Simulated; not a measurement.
# Scatterers in a linear Cu chain, part 5 of 5

Aim: how strongly do single defects scatter electrons in this chain?

DFT PBEsol, plane waves, PAW; relaxation of a chain's period (the session's first sound run).

So far, conductance of the junction (G₀): step 5 (transmission, k-mesh 1×1×5, spin none) 0.780; step 8 (transmission, k-mesh 1×1×4, spin collinear) 0.844.

**10. A repeat with changed settings**

This step: DFT PBEsol, plane waves, PAW; transmission of a junction in a chain; changed: basis.ecutwfc = "20 eV", scf.max_iter = 100.

System of this step: linear Cu chain, one Cu replaced by Ge. The cell holds 13 atoms: 12 Cu and 1 Ge. Its edges and angles: a = 7.500 Å, b = 7.500 Å, c = 29.103 Å, α = 90.0°, β = 90.0°, γ = 90.0°. Regions: held atoms, 7 atoms (7 Cu); free atoms, 6 atoms (5 Cu and 1 Ge). Vacuum lies along a and b. The structure's axis is c.

The input of the transmission run (one Cu replaced by Ge) is made doubtful on purpose. The ELF is not written this time.

The input, input.yaml:

```yaml
crystal:
  lattice:
    - [7.5, 0.0, 0.0]
    - [0.0, 7.5, 0.0]
    - [0.0, 0.0, 29.102799029]
  atoms:
    - { symbol: Cu, position: [0.5, 0.5, -3.0e-10] }
    - { symbol: Cu, position: [0.5, 0.5, 0.0774939972] }
    - { symbol: Cu, position: [0.5, 0.5, 0.1549879947] }
    - { symbol: Cu, position: [0.5, 0.5, 0.2324819922] }
    - { symbol: Cu, position: [0.5, 0.5, 0.309704633] }
    - { symbol: Cu, position: [0.5, 0.5, 0.3862617281] }
    - { symbol: Ge, position: [0.5, 0.5, 0.4616236661] }
    - { symbol: Cu, position: [0.5, 0.5, 0.5369863143] }
    - { symbol: Cu, position: [0.5, 0.5, 0.6135446366] }
    - { symbol: Cu, position: [0.5, 0.5, 0.6907930934] }
    - { symbol: Cu, position: [0.5, 0.5, 0.7675180077] }
    - { symbol: Cu, position: [0.5, 0.5, 0.8450120052] }
    - { symbol: Cu, position: [0.5, 0.5, 0.9225060027] }
kpoints:
  mp_grid: { grid: [1, 1, 5] }
scf:
  occupations: { method: fermi_dirac, width: 0.05 }
  max_iter: 100
hamiltonian:
  xc: pbesol
output:
  transmission:
    e_range: [-2, 2]
    de: 0.035
    kmesh: [1, 1]
    reduced_basis: true
    leads: [[12, 0]]
  dos: { projected: true, e_range: [-4, 3] }
  write_potential: true
  write_density: true
  volumetric_format: npy
basis:
  ecutwfc: "20 eV"
```

The run is started by

```bash
$ dft run input.yaml --threads 4 --pin off --max-ram 8192MiB --backend cpu --events-out ev --progress --plain --runs-dir out
```

Numbers of over 12 decimals in the logs are rounded to 6 here.

What it wrote:

```text
Warning: basis.ecutwfc = 20 eV is below the records' recommended 420 eV, and the density's cutoff is lower with it unless basis.ecutrho_ratio is high enough to keep the records' density cutoff: compare with a run at a higher cutoff
Warning: basis.ecutrho_ratio 4 (ecutrho = 80 eV, dense FFT grid 12×12×45): the grid does not resolve the core-correction charge of Ge (measure 2.80 e/Å^2.5), Cu (0.19); warned from 0.08. The energy and each atom's force then go with where the atoms sit on the grid: [figures from the program's tests cut] If this deck is also warned that a cutoff or its ratio is below what is recommended, mend that before anything belo [...]
[...]
Crystal: 13 atoms, lattice volume = 1637.032 Å³
Basis set: ecut = 20 eV, 337 PW (Γ)
Bands: 146, of which v1, the nominal top of the filled ones, is band 121 counted from 1 (120 counted from 0)
Symmetry: 8 space group operations
[...]
k-points: 3 of 5 (time reversal used)
[...]
SCF iter   1: F=—  HF=-69615.336742 eV  |F-HF|=—  |Δ(HF+E_count)|=         —  Δρ=1.23e0  dr2=4.09e4  ethr=1.77e-3  ⟨swp⟩=1.0  Hψ=992  notcnv=0
[...]
SCF iter  13: F=-34849.139459 eV  HF=-34849.139459 eV  |F-HF|=3.88e-9  |Δ(HF+E_count)|=   1.04e-8  Δρ=1.76e-7  dr2=4.80e-9  ethr=4.13e-11  ⟨swp⟩=112.7  Hψ=3558  notcnv=0
the search or the solves at the SCF's close seem to have found levels that the self-consistency loop had missed (the run counts 1). By its estimate they hold under 1e-12 electrons; where the run keeps them, the occupations were computed again with them
SCF 1 converged in 13 iterations: F = -34849.139459 eV  dr2 = 4.80e-9
[...]
transmission: 12 of 101 steps passed
transmission: 22 of 101 steps passed
[...]
transmission: 101 of 101 steps passed
SCF converged after 13 iterations
Free energy (F): -34849.139459 eV
[...]
Internal energy: -34848.923975 eV  (E = F + TS)
E sigma→0 (E₀):  -34849.031717 eV
Entropy (-TS):   -0.215484 eV (-16.576 meV/atom)
Fermi energy:    16.889737 eV
[...]
--- Band table (eV) ---
  k-point 0: bands = [... 117 lower, 16.4740, 16.6288, 16.6288, 16.7078, 16.7078, 16.9105, 16.9479, 16.9479, ... 21 higher]
  k-point 1: bands = [... 117 lower, 16.6520, 16.6520, 16.8953, 16.9445, 16.9445, 17.1432, 17.1432, 17.2582, ... 21 higher]
  k-point 2: bands = [... 117 lower, 16.6966, 16.6966, 16.7791, 16.8756, 16.8756, 17.3578, 17.3578, 17.3996, ... 21 higher]
--- Transmission ---
  basis      : 21 plane waves across, 101 finite elements along
  points     : 1, standing for a mesh of 1 x 1
[...]
filled         : the energies don't show the level at which it is neutral, so that its conductances can be far off (widen output.transmission.e_range or lay more layers, and without a second SCF fill by fermi_dirac at their temperature on more k-points)
    channels       : 7.000000e0 a spin
[...]
junction   : crystal 0 to crystal 0, 1.83 to 28.67 Å
    transmission   : 3.366572e0 a spin
    conductance    : 4.6514e14 S/m² at 300 K (4.6528e14 on every other energy)
[...]
resistance     : 1.1128e-3 Ω µm² beyond half of each lead's own
```

Run time: 3 s. Hardware: 4 threads of Intel Xeon Platinum 8488C (Sapphire Rapids), shared host; peak memory 0.44 GiB.

Residual by cycle:

cycle, log10 residual and a bar from the least value:
```
        1        4.6 ##############################
        2        3.1 ###########################
        3        2.3 #########################
        4        1.4 #######################
        5        0.4 ####################
        6       -0.6 ##################
        8       -2.6 #############
        9       -3.8 ###########
       10       -4.9 ########
       11       -6.0 #####
       12       -7.0 ###
       13       -8.3
```

The run finished. A setting was moved off its sound value on purpose, so it serves as a test and not as the result.

The fault put into the input: a cutoff far too low (basis.ecutwfc = "20 eV").

**11. Results**

* conductance of the perfect wire: 1.11 G₀
* conductance, one Cu replaced by Ge: 0.780 G₀
* thermopower, one Cu replaced by Ge: 3.36 μV/K
* conductance, two Cu replaced by Nb, 3 periods apart: 0.844 G₀
* thermopower, two Cu replaced by Nb, 3 periods apart: 2.42 μV/K

In words: The lowest conductance comes with one Cu replaced by Ge (0.780 G₀) and the highest with two Cu replaced by Nb, 3 periods apart (0.844 G₀). With one Cu replaced by Ge, 63 % of the conductance of that run's own lead (1.24 G₀) is left, but 70 % of the perfect wire's own run (1.11 G₀): the two leads differ, so the share is not well defined. With two Cu replaced by Nb, 3 periods apart, 66 % of the conductance of that run's own lead (1.28 G₀) is left, but 76 % of the perfect wire's own run (1.11 G₀): the two leads differ, so the share is not well defined. Transport is coherent and elastic here: the atoms are frozen, so scattering by vibrations plays no part. In 1 junction run the lead taken from the cell conducts 1.28 G₀ against 1.11 G₀ for the perfect chain's own run, a sign of another magnetic state or a shifted level there. No search over magnetic orders was made; another may lie lower. In 2 runs the program finds the step of the lead's Hamiltonian too large, so longer leads may change the transmission. One term of the program's error estimate for a conductance, of a junction or of the perfect wire, reaches 40 % in this session. Conductances of a perfect chain off the multiples of half a G0 come from band edges within the thermal window; the square box also splits pairs of bands that an isolated chain keeps degenerate, which moves such edges. The lead's cell of one atom keeps the chain straight and evenly spaced; a zigzag or dimerised form may lie lower.

[Logs are printed without paths, hosts, clocks, repeated set-up lines and the standing remarks that a program may print on its own settings, such as how far it seeks lower states.]

[Hosts, paths, dates, database ids (printed as entryN), source tags and the programs' standing remarks are cut or masked in the printed files.]
